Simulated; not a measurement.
Entries from a set of simulations; values are calculated unless marked as measured.

```
! title: LaCdIn: relaxing a made-up structure
! method: DFT, PBE, plane-wave PAW, files of the set soft_1, scalar-relativistic, no spin, cell and ions relaxed at zero pressure; PAW set soft_1
! program: unnamed code
! settings: cutoff 420 eV, 6×6×4 k-mesh, Fermi-Dirac occupations, smearing width 0.05 eV, PAW set soft 1
! cost: 1 run, 13 s in all on 4 threads of Arm Neoverse V2, shared host (the runs of this entry)
! notes: Spin-orbit coupling is left out, which can matter for elements this heavy.
! space group, relaxed: P-3m1
! conventional cell: a = 5.007, b = 5.007, c = 7.923 Å; α = 90.0°, β = 90.0°, γ = 120.0°
! volume per atom: 28.67 Å³ (guess 28.35)
CELL_PARAMETERS angstrom
5.00687 0.00000 0.00000
-2.50343 4.33608 0.00000
0.00000 0.00000 7.92252
ATOMIC_POSITIONS crystal
La 0.00000 0.00000 0.73869
La 0.00000 0.00000 0.26131
In 0.33333 0.66667 0.05198
In 0.66667 0.33333 0.94802
Cd 0.66667 0.33333 0.52388
Cd 0.33333 0.66667 0.47612
```

```
! title: A hypothetical structure for InH2O2
! method: DFT, PBE, plane-wave PAW, files of the set soft_1, scalar-relativistic, no spin, cell and ions relaxed at zero pressure; PAW set soft_1
! program: unnamed code
! settings: cutoff 420 eV, 9×9×6 k-mesh, Fermi-Dirac occupations, smearing width 0.05 eV, PAW set soft 1
! cost: 1 run, 8.9 s in all on 4 threads of Arm Neoverse V2, shared host (the runs of this entry)
! notes: This run has no spin polarisation although its electron count is odd.
! space group, relaxed: P-3m1
! conventional cell: a = 3.745, b = 3.745, c = 5.139 Å; α = 90.0°, β = 90.0°, γ = 120.0°
! volume per atom: 12.48 Å³ (guess 10.56)
CELL_PARAMETERS angstrom
3.74481 0.00000 0.00000
-1.87240 3.24310 0.00000
0.00000 0.00000 5.13907
ATOMIC_POSITIONS crystal
In 0.00000 0.00000 0.00000
O 0.66667 0.33333 0.78819
O 0.33333 0.66667 0.21181
H 0.66667 0.33333 0.59709
H 0.33333 0.66667 0.40291
```

```
! title: CdHCl, from a guessed structure to a relaxed one
! method: DFT, PBE, plane-wave PAW, files of the set soft_1, scalar-relativistic, no spin, cell and ions relaxed at zero pressure; PAW set soft_1
! program: unnamed code
! settings: cutoff 420 eV, 7×7×4 k-mesh, Fermi-Dirac occupations, smearing width 0.05 eV, PAW set soft 1
! cost: 1 run, 23 s in all on 4 threads of Arm Neoverse V2, shared host (the runs of this entry)
! space group, relaxed: P4/nmm
! conventional cell: a = 3.524, b = 3.524, c = 8.953 Å; α = 90.0°, β = 90.0°, γ = 90.0°
! volume per atom: 18.53 Å³ (guess 18.93)
CELL_PARAMETERS angstrom
3.52438 0.00000 0.00000
0.00000 3.52438 0.00000
0.00000 0.00000 8.95293
ATOMIC_POSITIONS crystal
Cd 0.50000 0.00000 0.85821
Cd 0.00000 0.50000 0.14179
Cl 0.50000 0.00000 0.29751
Cl 0.00000 0.50000 0.70249
H 0.50000 0.50000 0.00000
H 0.00000 0.00000 0.00000
```

[Logs are printed without paths, hosts, clocks, repeated set-up lines and the standing remarks that a program may print on its own settings, such as how far it seeks lower states.]

[Hosts, paths, dates, database ids (printed as entryN), source tags and the programs' standing remarks are cut or masked in the printed files.]
